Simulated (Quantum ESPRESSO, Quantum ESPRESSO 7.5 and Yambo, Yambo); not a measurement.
## CF (chair-type functionalised monolayer): G0W0 on several meshes in Yambo

Aim: the GW shift of CF (chair-type functionalised monolayer) against the k mesh.

Calculated with Quantum ESPRESSO 7.5 and Yambo 5.3.0; PBE and many-body steps on it, plane waves.

### 1. Set-up

The cell holds 4 atoms: 2 C and 2 F. Its edges and angles: a = 2.606 Å, b = 2.606 Å, c = 15.000 Å, α = 90.0°, β = 90.0°, γ = 120.0°. Vacuum lies along c.

The structure was relaxed with PBE. The runs that relaxed it are not among those shown.

### 2. Empty states on the mesh, 9×9×1 mesh, 128 bands

This step: Quantum ESPRESSO 7.5; DFT, PBE, plane waves, norm-conserving pseudopotentials.

The sums over transitions need many empty states on a uniform mesh; this step solves for them.

Contents of pw.in:

```
&control
  calculation = 'nscf'
  prefix = 'x'
  outdir = 'o'
  pseudo_dir = 'pseudo'
/
&system
  ibrav = 0
  nat = 4
  ntyp = 2
  ecutwfc = 74.0
  nbnd = 128
  force_symmorphic = .true.
/
&electrons
  conv_thr = 1e-9
  electron_maxstep = 80
  diago_full_acc = .true.
  diago_thr_init = 5e-6
/
ATOMIC_SPECIES
  C 12.011 C.upf
  F 18.998 F.upf
CELL_PARAMETERS angstrom
  2.6063234569 -0.0000000002 0.0000000000
  -1.3031617282 2.2571423242 0.0000000000
  0.0000000000 0.0000000000 15.0000000000
ATOMIC_POSITIONS crystal
  C 0.3333333333 0.6666666667 0.5163895767
  C 0.6666666667 0.3333333333 0.4836104233
  F 0.3333333333 0.6666666667 0.6078486661
  F 0.6666666667 0.3333333333 0.3921513339
K_POINTS automatic
  9 9 1 0 0 0
```

On the command line:

```console
$ OMP_NUM_THREADS=1 mpirun -n 4 pw.x -nk 4 -in pw.in > pw.out
```

The program printed:

```text
Program PWSCF v.7.5 starts

     This program is part of the open-source Quantum ESPRESSO suite
     for quantum simulation of materials; please cite
         "P. Giannozzi et al., J. Phys.:Condens. Matter 21 395502 (2009);
         "P. Giannozzi et al., J. Phys.:Condens. Matter 29 465901 (2017);
         "P. Giannozzi et al., J. Chem. Phys. 152 154105 (2020);
     in publications or presentations arising from this work. More details at

     Atomic positions and unit cell read from directory:
     o/x.save/

     Message from routine setup:
[...]
k = 0.0000 0.2566 0.0000 (  6400 PWs)   bands (ev):

[...]
[... 4 further rows ...]
    62.5071  62.6569  63.6038  64.0213  64.2170  65.0935  65.3724  65.9436
    66.4897  66.7125  66.9255  68.0569  68.1833  68.6449  69.0780  69.0809

          k = 0.0000 0.3849 0.0000 (  6394 PWs)   bands (ev):

     [... further k-points ...]

     highest occupied, lowest unoccupied level (ev):    -2.8990    0.3004

     XML data file, pseudopotentials, collected wavefunctions

=------------------------------------------------------------------------------=
   JOB DONE.
=------------------------------------------------------------------------------=
```

The job ended after 21 s (4 MPI ranks of Arm Neoverse V1, shared host; peak memory 0.49 GiB; 84 s of CPU time).

This step gave:

| Property | Result |
| --- | --- |
| gap | 3.199 eV |
| k of the valence top | 0, 0, 0 |
| k of the conduction bottom | 0, 0, 0 |
| least direct gap | 3.199 eV |
| k points computed | 12 |
| lowest point of the top converged band, above the valence top | 70.2707 eV |

On this mesh the gap is 3.199 eV.

The density comes from a self-consistent run that is not shown.

### 3. Conversion and set-up

This step: Yambo 5.3.0; conversion and set-up on PBE, plane waves, norm-conserving pseudopotentials.

The states are converted to the many-body program's format and the q mesh is built.

On the command line:

```console
$ (cd o/x.save; p2y > p2y.log; mv SAVE ../..); yambo > setup.log
```

The program printed:

```text
 Yambo, version 5.3.0

 [02] CORE Variables Setup
 =========================

  [02.01] Unit cells
  ==================

  Cell kind             :  HCP
  Atoms in the cell     :  C  F
  number of C  atoms    :  2
  number of F  atoms    :  2

  List of atomic masses
  Mass of C     :  12.01100
  Mass of F     :  18.99800

  List of atomic coordinates    : [cc]
  C1       :  0.68692E-10   2.8436       14.638      order 1
  C2       :   2.46262   1.42179  13.70837  order 2
  F1       :  0.68692E-10   2.8436       17.230      order 3
[...]
K/Q-points units:
 rlu = crystal or reduced units; cc = cartesian coordinates; iku = interal k-units

 Q [ 1]         [rlu]:  0.000000  0.000000  0.000000
 Q [ 2]         [rlu]: -0.45175E-17  0.11111       0.0000
 Q [ 3]         [rlu]: -0.90350E-17  0.22222       0.0000
[...]
Q [ 8]         [rlu]:  0.111111  0.333333  0.000000
 Q [ 9]         [rlu]:  0.111111  0.444444  0.000000
 Q [10]         [rlu]:  0.222222  0.222222  0.000000
 Q [11]         [rlu]:  0.222222  0.333333  0.000000
 Q [12]         [rlu]:  0.333333  0.333333  0.000000

  [03.01] X indexes
  =================

   [03.01.01] Sigma indexes
   ========================

 [06] Game Over & Game summary
```

### 4. 9×9×1

Now the one-shot GW correction: screening in the RPA, then the self-energy of the levels asked for.

This step: G0W0 on PBE, plane waves, norm-conserving pseudopotentials.

Contents of gw2.in:

```
HF_and_locXC
gw0
dyson
ppa
em1d
rim_cut
rim_w
RandQpts= 3000000
RandGvec= 100 RL
CUTGeo= "slab z"
RandGvecW= 9 RL
EXXRLvcs= 74 Ry
VXCRLvcs= 296 Ry
Chimod= "HARTREE"
% BndsRnXp
 1 | 65 |
%
NGsBlkXp= 9.5 Ry
% LongDrXp
 1 | 1 | 0 |
%
% GbndRnge
 1 | 65 |
%
DysSolver= "n"
ExtendOut
PPAPntXp= 27.21138 eV
% QPkrange
 1 | 1 | 10 | 13 |
%
```

On the command line:

```console
$ OMP_NUM_THREADS=1 mpirun -n 4 yambo -F gw2.in -J gw2 -C gw2 > gw2.log
```

The program printed:

```text
 Yambo, version 5.3.0

 [02] CORE Variables Setup
 =========================

  [... cell, symmetries and grids as in the set-up ...]

  [02.05] Energies & Occupations
  ==============================

  [X] === General ===
  [X] Electronic Temperature                        :  0.000000  0.000000 [eV K]
  [X] Bosonic    Temperature                        :  0.000000  0.000000 [eV K]
  [X] Finite Temperature mode                       : no
  [X] El. density                                   :  0.24931E+24 [cm-3]
  [X] Fermi Level                                   : -2.898976 [eV]

  [X] === Gaps and Widths ===
  [X] Conduction Band Min                           :  3.199348 [eV]
  [X] Valence Band Max                              :  0.000000 [eV]
  [X] Filled Bands                                  :  11
  [X] Empty Bands                                   :   12  128
  [X] Direct Gap                                    :  3.199348 [eV]
  [X] Direct Gap localized at k                     :  1
  [X] Indirect Gap                                  :  3.199348 [eV]
  [X] Indirect Gap between kpts                     :  1  1
  [X] Last valence band width                       :  2.952157 [eV]
  [X] 1st conduction band width                     :  5.716016 [eV]

 [03] Transferred momenta grid and indexing
 ==========================================

 IBZ Q-points                                      :  12
 BZ  Q-points                                      :   81

 K/Q-points units:
 rlu = crystal or reduced units; cc = cartesian coordinates; iku = interal k-units

 Q [ 1]         [rlu]:  0.000000  0.000000  0.000000
 Q [ 2]         [rlu]: -0.45175E-17  0.11111       0.0000
 Q [ 3]         [rlu]: -0.90350E-17  0.22222       0.0000
 Q [ 4]         [rlu]: -0.13553E-16  0.33333       0.0000
 Q [ 5]         [rlu]: -0.18070E-16  0.44444       0.0000
 Q [ 6]         [rlu]:  0.111111  0.111111  0.000000
 Q [ 7]         [rlu]:  0.111111  0.222222  0.000000
 Q [ 8]         [rlu]:  0.111111  0.333333  0.000000
 Q [ 9]         [rlu]:  0.111111  0.444444  0.000000
 Q [10]         [rlu]:  0.222222  0.222222  0.000000
 Q [11]         [rlu]:  0.222222  0.333333  0.000000
 Q [12]         [rlu]:  0.333333  0.333333  0.000000

 [04] Coloumb potential Random Integration (RIM)
 ===============================================

 Performing RIM of v_slab

  [04.01] RIM initialization
  ==========================

  * Diagonal components only detected *

  8 x (sBL volume)        :  0.041140 [a.u.]
  sBZ random points       :  3000000
  Points outside the sBZ  :  24000829
  RL volume               :  0.416547 [a.u.]
  Integrated volume       :  0.416533 [a.u.]

  [04.02] RIM integrals
  =====================

  Gamma point sphere radius             :  0.038431 [a.u.]
  Points outside the sphere             :  2398884
  [Int_sBZ(q=0) 1/q^2]*(Vol_sBZ)^(-1/3) =:  7.480254
                                 should be <:  7.795600

  Summary of Coulomb integrals for non-metallic bands |Q|[au] RIM/Bare

  Q [1] 0.100000E-4 0.959548 * Q [2] 0.163674 0.994312
  Q [6] 0.283492 1.023673 * Q [3] 0.327348 1.022967
  Q [7] 0.433041 1.017542 * Q [4] 0.491022 1.014511
  Q [10] 0.566983 1.011364 * Q [8] 0.590135 1.010547
  Q [5] 0.654696 1.008651 * Q [11] 0.713438 1.007339
  Q [9] 0.750048 1.006637 * Q [12] 0.850475 1.005177
  Non-periodic chartesian directions : none
  Optical renormalization            :  28.34589 [au]
  Polarizability dimension           : length

 [05] Coloumb potential CutOffslab
 =================================

 Cut directionsZ
 Slab Cutoff:Z
 Symmetry test passed : yes

 [WARNING] [Xp] User bands 1-65 break level degeneracy

 [06] Dipoles
 ============

  [06.01] Setup: observables and procedures
  =========================================

 [07] Dynamic Dielectric Matrix (PPA)
 ====================================

 [WR./gw2//ndb.pp]---------------------------------------------------------------
  Brillouin Zone Q/K grids (IBZ/BZ)                :   12   81   12   81
[...]
X band range                                     :    1   65
  X e/h energy range                               : -1.000000 -1.000000 [eV]
  X Time ordering                                  : R
  X Hxc Kernel                                     : HARTREE
  X Drude frequency                                :  0.000000  0.000000
  X poles                                          :  100.0000 [o/o]
  RL vectors in the sum                            :   8359
  [r,Vnl] included                                 : yes
  Field direction                                  :  0.707107E-5  0.707107E-5   0.00000
  BZ energy Double Grid                            : no
  BZ energy DbGd points                            : 0
  BZ Q point size factor                           : -1.000000
  X Optical Averaged directions                    : none

 [08] Local Exchange-Correlation + Non-Local Fock
 ================================================

 [VXC] Plane waves :   51425
 [EXS] Plane waves :   6461

 QP @ state[ 1 ] K range:  1  1
 QP @ state[ 1 ] b range:  10  13

 [xc] Functional : Perdew, Burke & Ernzerhof(X)+Perdew, Burke & Ernzerhof(C)
 [xc] LIBXC used to calculate xc functional
  PP Number of Atomic Species                      :  2
  NLCC RL compoments                               :   51425
  PP Number of Atomic Species                      :  2
  NLCC RL compoments                               :   51425

 [xc] E_xc :  -12.71787 [Ha]
      E_xc :  -25.43575 [Ry]

  Local XC kind (lXC) : Perdew, Burke & Ernzerhof(X)+Perdew, Burke & Ernzerhof(C)
  Non-Local XC kind (nlXC) : Hartree-Fock

  Corrections @ K [1] :  [eV]
 <10|nlXC|10> = -24.46793  0.11174E-16 <10|lXC|10> = -20.06072 -0.18882E-15
 <11|nlXC|11> = -24.46793  0.53866E-17 <11|lXC|11> = -20.06072 -0.18882E-15
 <12|nlXC|12> = -10.10478  0.19033E-17 <12|lXC|12> = -15.65925 -0.94408E-16
 <13|nlXC|13> = -0.649600 -0.32255E-19 <13|lXC|13> = -1.860418  0.000000

 [09] Dyson equation: Newton solver
 ==================================

  [09.01] RIM-W interpolation
  ===========================

  [WARNING] RIM-W works only for 2D semiconductors with slab cutoff
  Found compatible q grid: 2D
  q_min[ 1 ]:  0.11111      0.38563E-11   0.0000     [rlu]
   0.111111  0.055556  0.000000 [iku]
  q_min[ 2 ]:  0.87303E-11  0.11111       0.0000     [rlu]
   0.18576E-10  0.11111       0.0000     [iku]
  G-vectors :   9
  G-vectors loaded:   63
  Number of interpolated frequencies:  2

  Evaluating coefficients q = 0
  Evaluating coefficients q = 0

  [09.02] RIM-W integrals
  =======================

  8 x (sBL volume)        :  0.041140 [a.u.]
  sBZ random points       :  3000000
  Points outside the sBZ  :  24000829
  RL volume               :  0.416547 [a.u.]
  Integrated volume       :  0.416533 [a.u.]

  [09.03] RIM integrals
  =====================

  Comparison between head Wc = W - v averages: < Wc > [au] RIM-W/RIM

   < -Wc [Q = 1] > 0.125007E-1 0.688351E-5 * < -Wc [Q = 2] > 0.003039 0.002921
   < -Wc [Q = 3] > 0.619641E-3 0.609475E-3 * < -Wc [Q = 4] > 0.223720E-3 0.221574E-3
   < -Wc [Q = 5] > 0.105433E-3 0.104812E-3 * < -Wc [Q = 6] > 0.881265E-3 0.864571E-3
   < -Wc [Q = 7] > 0.309943E-3 0.306789E-3 * < -Wc [Q = 8] > 0.139833E-3 0.139004E-3
   < -Wc [Q = 9] > 0.734583E-4 0.732059E-4 * < -Wc [Q = 10] > 0.156402E-3 0.155549E-3
   < -Wc [Q = 11] > 0.852941E-4 0.850380E-4 * < -Wc [Q = 12] > 0.526494E-4 0.525721E-4

  Comparison between head Wc = W - v averages: < Wc > [au] RIM-W/RIM

   < -Wc [G = 1,G`=0] > 0.125007E-1 0.688351E-5 * < -Wc [G = 2,G`=0] >-0.001228 0.000000
   < -Wc [G = 3,G`=0] >-0.001228 0.000000 * < -Wc [G = 4,G`=0] > 0.544771E-4  0.00000
   < -Wc [G = 5,G`=0] > 0.544801E-4  0.00000 * < -Wc [G = 6,G`=0] > 0.124066E-4  0.00000
   < -Wc [G = 7,G`=0] > 0.124031E-4  0.00000 * < -Wc [G = 8,G`=0] >-0.437009E-5  0.00000
   < -Wc [G = 9,G`=0] >-0.436981E-5  0.00000

 [10] G0W0 (W PPA)
 =================

 [  GW  ] Bands range     :    1   65
 [GW/PPA] G damping       :  0.100000 [eV]

 QP @ state[ 1 ] K range:  1  1
 QP @ state[ 1 ] b range:  10  13

  Sc/G bands                                       :    1   65
  Sc/G damping                                     :  0.100000 ev
  Sc bands terminator                              : no
  Sx RL components                                 :   6461

  QP @ state[ 1 ] K range                          :  1  1
  QP @ state[ 1 ] b range                          :  10  13
  GF energies kind                                 : Perdew, Burke & Ernzerhof(X)+Perdew, Burke & Ernzerhof(C)
  GF WF`s kind                                     : Perdew, Burke & Ernzerhof(X)+Perdew, Burke & Ernzerhof(C)
  Xs energies kind                                 : Perdew, Burke & Ernzerhof(X)+Perdew, Burke & Ernzerhof(C)
  Xs WF`s kind                                     : Perdew, Burke & Ernzerhof(X)+Perdew, Burke & Ernzerhof(C)

 [14] Game Over & Game summary
```

This step gave:

| Property | Result |
| --- | --- |
| G0W0 gap on the points computed | 6.942 eV |
| starting gap on the mesh | 3.199 eV |
| k of the valence top | 0, 0, 0 |
| k of the conduction bottom | 0, 0, 0 |
| least direct G0W0 gap on the computed points | 6.942 eV |
| Z at the valence top | 0.8389 |
| Z at the conduction bottom | 0.8594 |

The gap on the mesh goes from 3.20 eV to 6.94 eV, a correction of +3.74 eV.

### 5. Empty states on the mesh, 6×6×1 mesh, 65 bands

This step: Quantum ESPRESSO 7.5; DFT, PBE, plane waves, norm-conserving pseudopotentials.

pw.in: that of step 2 with these lines changed.

```diff
@@ -11,3 +11,3 @@
   ecutwfc = 74.0
-  nbnd = 128
+  nbnd = 65
   force_symmorphic = .true.
@@ -33,2 +33,2 @@
 K_POINTS automatic
-  9 9 1 0 0 0
+  6 6 1 0 0 0
```

On the command line:

```console
$ OMP_NUM_THREADS=1 mpirun -n 4 pw.x -nk 4 -in pw.in > pw.out
```

The program printed:

```text
[banner, memory and clock lines left out]
Program PWSCF v.7.5 starts

     Atomic positions and unit cell read from directory:
     o/x.save/

     Message from routine setup:
     using ibrav=0 with symmetry is DISCOURAGED, use correct ibrav instead

     G-vector sticks info

     bravais-lattice index     =            0
     lattice parameter (alat)  =       4.9252  a.u.
     unit-cell volume          =     595.4909 (a.u.)^3
     number of atoms/cell      =            4
     number of atomic types    =            2
     number of electrons       =        22.00
[...]
5.9598   7.5640   8.7883   9.4543  11.1383  11.8398  12.2513  14.7651
[...]
38.2404

          k = 0.0000 0.1925 0.0000 (  6400 PWs)   bands (ev):

[...]
40.2751

          k = 0.0000 0.3849 0.0000 (  6394 PWs)   bands (ev):

[...]
32.0338  32.1315  33.5079  33.8658  34.4410  35.4261  35.8193  35.9990
    36.1682  37.4344  37.8147  37.8949  38.4527  39.5215  39.8558  40.4686
    41.5185

          k =-0.0000-0.5774 0.0000 (  6438 PWs)   bands (ev):

     [... further k-points ...]

     highest occupied, lowest unoccupied level (ev):    -2.8990    0.3004

     XML data file, pseudopotentials, collected wavefunctions
```

Elapsed: 8 s, on 4 MPI ranks; peak memory 0.36 GiB.

Numbers from this step:

```yaml
gap: 3.199 eV
k_of_the_valence_top: 0, 0, 0
k_of_the_conduction_bottom: 0, 0, 0
least_direct_gap: 3.199 eV
k_points_computed: 7
lowest_point_of_the_top_converged_band_above_the_valence_top: 41.14 eV
```

On this mesh the gap is 3.199 eV.

### 6. Conversion and set-up

This step: Yambo 5.3.0; conversion and set-up on PBE, plane waves, norm-conserving pseudopotentials.

On the command line:

```console
$ (cd o/x.save; p2y > p2y.log; mv SAVE ../..); yambo > setup.log
```

The program printed:

```text
 Yambo, version 5.3.0

 [02] CORE Variables Setup
 =========================

  [02.01] Unit cells
  ==================

  Cell kind             :  HCP
  Atoms in the cell     :  C  F
  number of C  atoms    :  2
  number of F  atoms    :  2

  List of atomic masses
  Mass of C     :  12.01100
  Mass of F     :  18.99800

  List of atomic coordinates    : [cc]
  C1       :  0.68692E-10   2.8436       14.638      order 1
  C2       :   2.46262   1.42179  13.70837  order 2
  F1       :  0.68692E-10   2.8436       17.230      order 3
[...]
BZ  Q-points                                      :   36

 K/Q-points units:
 rlu = crystal or reduced units; cc = cartesian coordinates; iku = interal k-units

 Q [1]          [rlu]:  0.000000  0.000000  0.000000
 Q [2]          [rlu]: -0.67763E-17  0.16667       0.0000
 Q [3]          [rlu]: -0.13553E-16  0.33333       0.0000
 Q [4]          [rlu]:  0.20329E-16 -0.50000       0.0000
 Q [5]          [rlu]:  0.166667  0.166667  0.000000
 Q [6]          [rlu]:  0.166667  0.333333  0.000000
 Q [7]          [rlu]:  0.333333  0.333333  0.000000

  [03.01] X indexes
  =================

   [03.01.01] Sigma indexes
   ========================

 [06] Game Over & Game summary
```

[end of part 1 of 2]

[Paths, hosts, dates, memory and timing lines, banners, echoed tables and standing remarks are left out of the program output.]

[Logs are printed without paths, hosts, clocks, repeated set-up lines and the standing remarks that a program may print on its own settings, such as how far it seeks lower states.]

[Runs of the session that timed out or met a known fault of the program may be left out.]

[Hosts, paths, dates, database ids (printed as entryN), source tags and the programs' standing remarks are cut or masked in the printed files.]
